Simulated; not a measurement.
# The stack of honeycomb ZnO under 2H-WSSe, shifted by two thirds of the diagonal between two gates, part 2 of 3

How do the bands of the stack of honeycomb ZnO under 2H-WSSe, shifted by two thirds of the diagonal follow a displacement field between two gates?

Plane-wave DFT, PBE-D3(BJ), built-in PAW.

So far. Step 2 (Relaxation): The lattice constant a goes from 3.270 to 3.245 Å.

### 3. Gated layer, displacement field 0, start network

The slab is cut off from its images along the normal. Two sheets of opposite charge stand for the gates, so the stack stays neutral in a displacement field; barriers ahead of the sheets keep electrons from leaking to them. The uncharged case sets the zero.

The cell differs from the one that the last finished run ended in (c 44.205 → 42.884 Å).

Input file input.yaml:

```yaml
crystal:
  lattice:
    - [3.2447210384, 0.0, 0.0]
    - [-1.6223605192, 2.8100108474, 0.0]
    - [0.0, 0.0, 42.8839503465]
  atoms:
    - { symbol: O, position: [0.6666666667, 0.3333333333, 0.426733075] }
    - { symbol: Zn, position: [0.3333333333, 0.6666666667, 0.4276191702] }
    - { symbol: Se, position: [0.0, 0.0, 0.4976461882] }
    - { symbol: W, position: [0.6666666667, 0.3333333333, 0.5374882473] }
    - { symbol: S, position: [0.0, 0.0, 0.573266925] }
  periodic: [true, true, false]
  symmetry: { detect: true }
kpoints:
  mp_grid: { grid: [54, 54, 1] }
  band_path:
    path: [[0, 0, 0], [0.5, 0, 0], [0.33333333, 0.33333333, 0], [0, 0, 0]]
    npoints: 16
hamiltonian:
  xc: pbe
  dispersion: d3bj
scf:
  occupations: { method: fermi_dirac, width: 0.05 }
  convergence: { dr2_threshold: 1.0e-10 }
output:
  forces: true
  eigenvalues: true
  dos: { projected: true, e_range: [-3, 3], de: 0.01 }
  write_potential: true
  write_density: true
  volumetric_format: npy
  elf: true
external_charges:
  - { charge: 0, barrier: 10, axis: 3, height: 28.084, sigma: 0.25 }
  - { charge: 0, barrier: 10, axis: 3, height: 14.8, sigma: 0.25 }
```

Run with:

```sh
$ dft run input.yaml --threads 4 --pin off --max-ram 12288MiB --backend cpu --events-out ev --progress --plain --runs-dir out
```

Numbers of over 12 decimals in the logs are rounded to 6 here.

Output:

```text
[...]
Crystal: 5 atoms, lattice volume = 391.003 Å³
Basis set: ecut = 420 eV, 7787 PW (Γ), exchange–correlation on 48×48×576 points (8 copies of the dense FFT grid, shifted against one another)
Bands: 33, of which v1, the nominal top of the filled ones, is band 27 counted from 1 (26 counted from 0)
Symmetry: 6 space group operations
[...]
k-points: 271 of 2916 (time reversal used)
[...]
SCF iter   1: F=—  HF=-20645.780834 eV  |F-HF|=—  |Δ(HF+E_count)|=         —  Δρ=2.23e-3  dr2=9.68e-2  ethr=1.77e-3  ⟨swp⟩=19.9  Hψ=81902  notcnv=0
[...]
SCF iter  14: F=-20645.781583 eV  HF=-20645.781583 eV  |F-HF|=9.09e-11  |Δ(HF+E_count)|=  2.26e-10  Δρ=5.05e-8  dr2=1.45e-11  ethr=1.00e-12  ⟨swp⟩=24.7  Hψ=84167  notcnv=0
SCF 1 converged in 14 iterations: F = -20645.781583 eV  dr2 = 1.45e-11
[...]
NSCF: frozen V_eff on 49 k-points
WARN: The output density's exchange-correlation potential varies sharply where the density is thin. Do not read a vacuum level from v_tot or v_xc, or from such a field of the output density. On a cell that repeats whose density bears no net charge and no dipole along the vacuum's axis use v_es (v_loc + v_h of the components); under efield.dipole_correction with no amplitude use v_es + v_field, which holds any externa [...]
SCF converged after 14 iterations
Free energy (F): -20645.781583 eV
[...]
Internal energy: -20645.781583 eV  (E = F + TS)
E sigma→0 (E₀):  -20645.781583 eV
Fermi energy:    -4.605525 eV
[...]
--- Forces (eV/Å), atoms and charges each counted from 1 ---
  atom   1  O      0.00000000     0.00000000    -0.00191428
  atom   2  Zn     0.00000000     0.00000000     0.00459908
  atom   3  Se     0.00000000     0.00000000     0.00191424
  atom   4  W      0.00000000     0.00000000    -0.00095795
  atom   5  S      0.00000000     0.00000000    -0.00376284
  external charge   1     0.00000000     0.00000000     0.00426401
  external charge   2     0.00000000     0.00000000    -0.00414368
  max |Σ_I F_I| component, the external charges' with the atoms': 1.43e-6 eV/Å
--- Band table (eV; the first three rows and the last of 271) ---
  k-point 0: bands = [... 23 lower, -6.7851, -5.5611, -5.4567, -5.4567, -3.2406, -2.5804, -2.5804, -2.3512, ... 2 higher]
  k-point 1: bands = [... 23 lower, -6.7776, -5.5723, -5.4665, -5.4631, -3.2265, -2.5888, -2.5715, -2.3676, ... 2 higher]
  k-point 2: bands = [... 23 lower, -6.7590, -5.6111, -5.4890, -5.4819, -3.1882, -2.6123, -2.5469, -2.4115, ... 2 higher]
  k-point 270: bands = [... 23 lower, -8.7609, -7.7908, -6.3060, -5.5191, -3.7889, -2.5381, -1.7449, -0.2960, ... 2 higher]
```

The job ended after 2.8 min (4 threads of Arm Neoverse V1, shared host; peak memory 2.6 GiB; 11 min of CPU time).

Numbers from this step:

```
gap along the path                                                                  : 1.668 eV
smallest direct gap along the path                                                  : 1.730 eV
gap, the smaller of path and mesh                                                   : 1.668 eV
potential beyond the upper barrier and gate, less the barrier, from the Fermi level : 4.876 eV
```

Running mean over a fixed 2.5 Å (it still follows the layers) of the planar mean; beyond a gate it holds the 10 eV model barrier. Electron's electrostatic potential energy less the Fermi level against z:

z (Å), electron's electrostatic potential energy less the Fermi level (eV) and a bar from the least value:
```
        4       14.3 #############################
        5       14.3 #############################
        6       14.3 #############################
        7       14.3 #############################
        8       14.3 #############################
        9       14.3 #############################
       10       14.3 #############################
       11       14.3 #############################
       12       14.3 #############################
       13       14.3 #############################
       14       12.5 ###########################
       15        8.5 #######################
       16        4.7 ##################
       17        0.3 #############
       18       -4.2 ########
       19       -3.9 ########
       20       -0.7 ############
       21       -3.2 #########
       22       -9.2 ##
       23      -11.1 
       24      -10.2 #
       25       -3.1 #########
       26        2.1 ###############
       27        5.6 ###################
       28        9.5 ########################
       29       13.5 ############################
       30       14.9 ##############################
       31       14.9 ##############################
       32       14.9 ##############################
       33       14.9 ##############################
       34       14.9 ##############################
       35       14.9 ##############################
       36       14.9 ##############################
       37       14.9 ##############################
       38       14.9 ##############################
       39       14.9 ##############################
```

The density of states has structure finer than the step of the table below, so its rows give means over 0.2 eV, whole bins alone (the curve runs from -3 to 2.8 eV). Peaks (eV: height): -2.82: 7.02, -2.67: 7.69, -2.23: 6.42, -2.11: 7.85, -1.92: 6.65, 1.63: 6.23, 2.11: 6.11.

Table of density of states by energy, zero at the Fermi level of the run, which the smearing sets inside the gap; means over each step:

```tsv
energy (eV)	density of states (states/eV a cell)
-2.8	5.69
-2.6	4.89
-2.4	2.49
-2.2	4.72
-2.0	5.09
-1.8	4.85
-1.6	4.12
-1.4	2.85
-1.2	2.02
-1.0	1.57
-0.8	0.184
-0.6	0
-0.4	0
-0.2	0
0.0	0
0.2	0
0.4	0
0.6	0
0.8	0.113
1.0	2.03
1.2	3.51
1.4	2.48
1.6	3.89
1.8	4.21
2.0	4.60
2.2	3.86
2.4	2.15
2.6	2.54
```

Projected DOS per atom over height of the atomic layer and energy from the Fermi level. Layers: ZnO Se W S from below.

Values in states/eV, 22 rows by 4 columns, each cell a mean:
```
0.11 0.36 1.19 0.49
0.10 0.32 1.08 0.48
0.10 0.67 2.55 0.74
0.02 0.45 2.71 0.89
0.08 0.62 2.59 0.41
0.12 0.54 1.60 0.23
0.08 0.68 1.64 0.29
0.00 0.05 0.21 0.02
0.00 0.00 0.00 0.00
0.00 0.00 0.00 0.00
0.00 0.00 0.00 0.00
0.00 0.00 0.00 0.00
0.00 0.00 0.00 0.00
0.05 0.00 0.01 0.01
0.27 0.10 0.75 0.20
0.31 0.20 1.19 0.32
0.36 0.45 1.96 0.68
1.60 0.37 0.89 0.44
1.58 0.99 0.54 0.63
0.62 0.52 0.47 0.33
0.87 1.23 1.00 0.65
1.04 1.84 0.96 1.53
```
Columns: height of the atomic layer (Å) from 18.3 to 24.6 (not evenly spaced); rows upwards: energy from the Fermi level (eV) from -2.98 to 2.77.

Electronic bands along the path, in eV, zero at the Fermi level of the run, which the smearing sets inside the gap:

```tsv
point	band 24	band 25	band 26	band 27	band 28	band 29	band 30	band 31
Γ	-2.18	-0.96	-0.85	-0.85	1.36	2.03	2.03	2.25
halfway	-2.53	-2.21	-1.79	-1.69	1.16	1.61	2.17	3.14
M	-2.82	-1.93	-1.92	-1.80	1.75	2.04	2.92	3.67
halfway	-3.46	-3.00	-1.81	-1.27	1.44	2.28	2.69	3.55
K	-4.16	-3.19	-1.70	-0.91	0.82	2.07	2.86	4.31
halfway	-2.62	-2.30	-2.09	-1.60	0.92	1.70	2.01	3.45
Γ	-2.18	-0.96	-0.85	-0.85	1.36	2.03	2.03	2.25
```

ELF in the ca plane at fractional y = 0.333, with atoms of O and W within 0.2 Å of it. It is the smooth field of the valence electrons, not physical close to the nuclei.

Ten even steps from '0' (0.00) to '9' (0.83), each cell a mean:
```
00023677641013566435643565421000000000000000
00137998984000133367675332100000000000000000
00247975995000122375176221000000000000000000
00136998983001233357674332100000000000000000
00013566541014566434543566421000000000000000
00001122210037888743235888864100000000000000
00001111110148888754346889975200000000000000
00001122110037888642235788763100000000000000
```
Columns run along c (16.0 Å, from fractional 0.37 to 0.74 of the cell), rows up along a (3.2 Å). Atoms in or near the plane, at fractional coordinates: O at (0.43, 0.67), W at (0.54, 0.67).

Electrostatic potential energy in the ca plane at fractional y = 0.333, with atoms of O and W within 0.2 Å of it. With pseudopotentials it is smooth inside the atoms' cores, unlike the true potential.

Ten even steps from '0' (-51 eV) to '9' (10 eV), each cell a mean:
```
99999999999998888888876778888777763224677788
99999999999998888888741268888877630001577888
99999999999998888888720058888887620000478888
99999999999998888888741378888877640001577888
99999999999998888888876778888777764235677788
99999999999998888888776777887766676667766788
99999999999998888888776677887655677777766778
99999999999998888888777777887766676667766788
```
Columns run along c (16.0 Å, from fractional 0.24 to 0.61 of the cell; values clipped at the 3rd and 97th percentile), rows up along a (3.2 Å). Atoms in or near the plane, at fractional coordinates: O at (0.43, 0.67), W at (0.54, 0.67).

Valence density in the ca plane at fractional y = 0.333, with atoms of O and W within 0.2 Å of it. It is the smooth field of the valence electrons, not physical close to the nuclei.

Values in e/Å³, 5 rows by 16 columns, each cell a mean:
```
0.0 0.0 0.0 0.0 0.0 0.1 1.5 0.4 0.1 0.2 0.8 2.6 0.5 0.1 0.0 0.0
0.0 0.0 0.0 0.0 0.0 0.3 5.0 1.1 0.0 0.1 1.6 4.9 0.9 0.1 0.0 0.0
0.0 0.0 0.0 0.0 0.0 0.1 1.6 0.4 0.1 0.2 0.8 2.7 0.5 0.1 0.0 0.0
0.0 0.0 0.0 0.0 0.0 0.1 0.3 0.1 0.1 0.4 0.4 0.3 0.4 0.3 0.0 0.0
0.0 0.0 0.0 0.0 0.0 0.1 0.3 0.1 0.1 0.5 0.4 0.3 0.5 0.3 0.0 0.0
```
Columns run along c (16.0 Å, from fractional 0.28 to 0.65 of the cell), rows up along a (3.2 Å). Atoms in or near the plane, at fractional coordinates: O at (0.43, 0.67), W at (0.54, 0.67).

The gap, the smaller of path and mesh, is 1.668 eV.

### 4. Gated layer, displacement field 0.543 V/nm

Edit input.yaml of step 3 so:

```diff
@@ -27,3 +27,2 @@
   eigenvalues: true
-  dos: { projected: true, e_range: [-3, 3], de: 0.01 }
   write_potential: true
@@ -31,5 +30,6 @@
   volumetric_format: npy
-  elf: true
 external_charges:
   - { charge: 0, barrier: 10, axis: 3, height: 28.084, sigma: 0.25 }
+  - { charge: -0.002735, axis: 3, height: 29.584, sigma: 0.5 }
   - { charge: 0, barrier: 10, axis: 3, height: 14.8, sigma: 0.25 }
+  - { charge: 0.002735, axis: 3, height: 13.3, sigma: 0.5 }
```

Output:

```text
[...]
Crystal: 5 atoms, lattice volume = 391.003 Å³
Basis set: ecut = 420 eV, 7787 PW (Γ), exchange–correlation on 48×48×576 points (8 copies of the dense FFT grid, shifted against one another)
Bands: 33, of which v1, the nominal top of the filled ones, is band 27 counted from 1 (26 counted from 0)
Symmetry: 6 space group operations
[...]
k-points: 271 of 2916 (time reversal used)
[...]
SCF iter   1: F=—  HF=-20648.188350 eV  |F-HF|=—  |Δ(HF+E_count)|=         —  Δρ=4.34e-2  dr2=8.59e0  ethr=3.10e-3  ⟨swp⟩=19.4  Hψ=80583  notcnv=0
[...]
SCF iter  16: F=-20645.779489 eV  HF=-20645.779489 eV  |F-HF|=2.76e-10  |Δ(HF+E_count)|=  2.66e-10  Δρ=1.32e-7  dr2=4.77e-11  ethr=1.00e-12  ⟨swp⟩=25.9  Hψ=85637  notcnv=0
SCF 1 converged in 16 iterations: F = -20645.779489 eV  dr2 = 4.77e-11
[...]
SCF converged after 16 iterations
Free energy (F): -20645.779489 eV
[...]
Internal energy: -20645.779489 eV  (E = F + TS)
E sigma→0 (E₀):  -20645.779489 eV
Fermi energy:    -4.598593 eV
[...]
--- Forces (eV/Å), atoms and charges each counted from 1 ---
  atom   1  O      0.00000000     0.00000000    -0.01906851
  atom   2  Zn     0.00000000     0.00000000     0.02130065
  atom   3  Se     0.00000000     0.00000000     0.00515310
  atom   4  W      0.00000000     0.00000000    -0.00501207
  atom   5  S      0.00000000    -0.00000000    -0.00220689
  external charge   1     0.00000000     0.00000000     0.00412347
  external charge   2     0.00000000     0.00000000    -0.00007432
  external charge   3     0.00000000     0.00000000    -0.00429210
  external charge   4     0.00000000     0.00000000     0.00007411
  max |Σ_I F_I| component, the external charges' with the atoms': 2.55e-6 eV/Å
--- Band table (eV; the first three rows and the last of 271) ---
  k-point 0: bands = [... 23 lower, -6.7671, -5.5405, -5.4817, -5.4817, -3.2701, -2.5599, -2.5599, -2.3342, ... 2 higher]
  k-point 1: bands = [... 23 lower, -6.7601, -5.5585, -5.4880, -5.4846, -3.2558, -2.5683, -2.5509, -2.3509, ... 2 higher]
  k-point 2: bands = [... 23 lower, -6.7429, -5.6113, -5.5069, -5.4928, -3.2165, -2.5919, -2.5260, -2.3959, ... 2 higher]
  k-point 270: bands = [... 23 lower, -8.7418, -7.7724, -6.3312, -5.5012, -3.7703, -2.5213, -1.7267, -0.2776, ... 2 higher]
```

It took 3 min on 4 threads; peak memory 2.6 GiB; 12 min of CPU time.

Numbers from this step:

| Quantity | Value |
| --- | --- |
| gap along the path | 1.711 eV |
| smallest direct gap along the path | 1.731 eV |
| gap, the smaller of path and mesh | 1.711 eV |
| potential beyond the upper barrier and gate, less the barrier, from the Fermi level | 5.108 eV |

Electronic bands along the path, in eV, zero at the Fermi level of the run, which the smearing sets inside the gap:

```tsv
point	band 24	band 25	band 26	band 27	band 28	band 29	band 30	band 31
Γ	-2.17	-0.94	-0.88	-0.88	1.33	2.04	2.04	2.26
halfway	-2.52	-2.22	-1.82	-1.68	1.17	1.62	2.18	3.15
M	-2.85	-1.95	-1.91	-1.78	1.76	2.05	2.93	3.68
halfway	-3.47	-2.99	-1.84	-1.26	1.45	2.29	2.70	3.55
K	-4.14	-3.17	-1.73	-0.90	0.83	2.08	2.87	4.32
halfway	-2.64	-2.33	-2.09	-1.59	0.93	1.71	2.02	3.45
Γ	-2.17	-0.94	-0.88	-0.88	1.33	2.04	2.04	2.26
```

The gap, the smaller of path and mesh, is 1.711 eV.

### 5. Gated layer, displacement field 1.09 V/nm

Edit input.yaml of step 4 so:

```diff
@@ -32,4 +32,4 @@
   - { charge: 0, barrier: 10, axis: 3, height: 28.084, sigma: 0.25 }
-  - { charge: -0.002735, axis: 3, height: 29.584, sigma: 0.5 }
+  - { charge: -0.005471, axis: 3, height: 29.584, sigma: 0.5 }
   - { charge: 0, barrier: 10, axis: 3, height: 14.8, sigma: 0.25 }
-  - { charge: 0.002735, axis: 3, height: 13.3, sigma: 0.5 }
+  - { charge: 0.005471, axis: 3, height: 13.3, sigma: 0.5 }
```

Output:

```text
[...]
Crystal: 5 atoms, lattice volume = 391.003 Å³
Basis set: ecut = 420 eV, 7787 PW (Γ), exchange–correlation on 48×48×576 points (8 copies of the dense FFT grid, shifted against one another)
Bands: 33, of which v1, the nominal top of the filled ones, is band 27 counted from 1 (26 counted from 0)
Symmetry: 6 space group operations
[...]
k-points: 271 of 2916 (time reversal used)
[...]
--- Band table (eV; the first three rows and the last of 271) ---
  k-point 0: bands = [... 23 lower, -6.7493, -5.5200, -5.5069, -5.5069, -3.3002, -2.5396, -2.5396, -2.3174, ... 2 higher]
  k-point 1: bands = [... 23 lower, -6.7429, -5.5551, -5.5133, -5.4927, -3.2857, -2.5481, -2.5306, -2.3344, ... 2 higher]
  k-point 2: bands = [... 23 lower, -6.7270, -5.6201, -5.5321, -5.4884, -3.2456, -2.5717, -2.5054, -2.3805, ... 2 higher]
  k-point 270: bands = [... 23 lower, -8.7228, -7.7542, -6.3567, -5.4834, -3.7520, -2.5048, -1.7089, -0.2594, ... 2 higher]
[key lines of the parts left out:]
SCF converged after 16 iterations
Free energy (F): -20645.776172 eV
Fermi energy:    -4.587834 eV
```

Elapsed: 2.9 min, on 4 threads; peak memory 2.6 GiB.

The electronic bands at the labelled points (eV, zero at the Fermi level of the run, which the smearing sets inside the gap):

```tsv
point	band 24	band 25	band 26	band 27	band 28	band 29	band 30	band 31
Γ	-2.16	-0.93	-0.92	-0.92	1.29	2.05	2.05	2.27
halfway	-2.51	-2.23	-1.85	-1.67	1.17	1.62	2.19	3.16
M	-2.88	-1.98	-1.91	-1.78	1.76	2.05	2.93	3.69
halfway	-3.48	-2.98	-1.88	-1.25	1.46	2.29	2.71	3.56
K	-4.13	-3.17	-1.77	-0.90	0.84	2.08	2.88	4.33
halfway	-2.67	-2.37	-2.10	-1.58	0.94	1.72	2.03	3.45
Γ	-2.16	-0.93	-0.92	-0.92	1.29	2.05	2.05	2.27
```

The gap, the smaller of path and mesh, is 1.731 eV.

### 6. Gated layer, displacement field 2.17 V/nm

Edit input.yaml of step 5 so:

```diff
@@ -27,2 +27,3 @@
   eigenvalues: true
+  dos: { projected: true, e_range: [-3, 3], de: 0.01 }
   write_potential: true
@@ -30,6 +31,7 @@
   volumetric_format: npy
+  elf: true
 external_charges:
   - { charge: 0, barrier: 10, axis: 3, height: 28.084, sigma: 0.25 }
-  - { charge: -0.005471, axis: 3, height: 29.584, sigma: 0.5 }
+  - { charge: -0.010941, axis: 3, height: 29.584, sigma: 0.5 }
   - { charge: 0, barrier: 10, axis: 3, height: 14.8, sigma: 0.25 }
-  - { charge: 0.005471, axis: 3, height: 13.3, sigma: 0.5 }
+  - { charge: 0.010941, axis: 3, height: 13.3, sigma: 0.5 }
```

Output:

```text
[...]
Crystal: 5 atoms, lattice volume = 391.003 Å³
Basis set: ecut = 420 eV, 7787 PW (Γ), exchange–correlation on 48×48×576 points (8 copies of the dense FFT grid, shifted against one another)
Bands: 33, of which v1, the nominal top of the filled ones, is band 27 counted from 1 (26 counted from 0)
Symmetry: 6 space group operations
[...]
k-points: 271 of 2916 (time reversal used)
[...]
--- Band table (eV; the first three rows and the last of 271) ---
  k-point 0: bands = [... 23 lower, -6.7144, -5.5585, -5.5585, -5.4797, -3.3618, -2.5001, -2.5001, -2.2845, ... 2 higher]
  k-point 1: bands = [... 23 lower, -6.7090, -5.5873, -5.5649, -5.4715, -3.3470, -2.5086, -2.4909, -2.3019, ... 2 higher]
  k-point 2: bands = [... 23 lower, -6.6957, -5.6551, -5.5837, -5.4638, -3.3056, -2.5324, -2.4651, -2.3496, ... 2 higher]
  k-point 270: bands = [... 23 lower, -8.6856, -7.7180, -6.4087, -5.4487, -3.7162, -2.4728, -1.6739, -0.2238, ... 2 higher]
[key lines of the parts left out:]
SCF converged after 17 iterations
Free energy (F): -20645.765876 eV
Fermi energy:    -4.558884 eV
```

Elapsed: 3.3 min, on 4 threads; peak memory 2.6 GiB.

The density of states has structure finer than the step of the table below, so its rows give means over 0.2 eV, whole bins alone (the curve runs from -3 to 2.83 eV). Peaks (eV: height): -2.95: 10.5, -2.73: 7.06, -2.23: 9.38, -2.11: 8.13, 1.66: 8.84, 1.89: 5.83, 2.10: 7.44.

Table of density of states by energy, zero at the Fermi level of the run, which the smearing sets inside the gap; means over each step:

```tsv
energy (eV)	density of states (states/eV a cell)
-2.8	5.84
-2.6	4.18
-2.4	2.55
-2.2	6.42
-2.0	5.12
-1.8	2.79
-1.6	3.93
-1.4	2.95
-1.2	2.07
-1.0	1.53
-0.8	0.0889
-0.6	0
-0.4	0
-0.2	0
0.0	0
0.2	0
0.4	0
0.6	0
0.8	0.0781
1.0	1.92
1.2	3.54
1.4	2.60
1.6	3.50
1.8	4.07
2.0	4.88
2.2	4.34
2.4	2.16
2.6	2.57
```

The gap, the smaller of path and mesh, is 1.733 eV.

[end of part 2 of 3]

[Logs are printed without paths, hosts, clocks, repeated set-up lines and the standing remarks that a program may print on its own settings, such as how far it seeks lower states.]

[Hosts, paths, dates, database ids (printed as entryN), source tags and the programs' standing remarks are cut or masked in the printed files.]

[Maps of the electrostatic potential energy from the program leave out the sawtooth potential of an applied field or a dipole correction, so their vacuum need not be flat; planar profiles and work functions include it.]
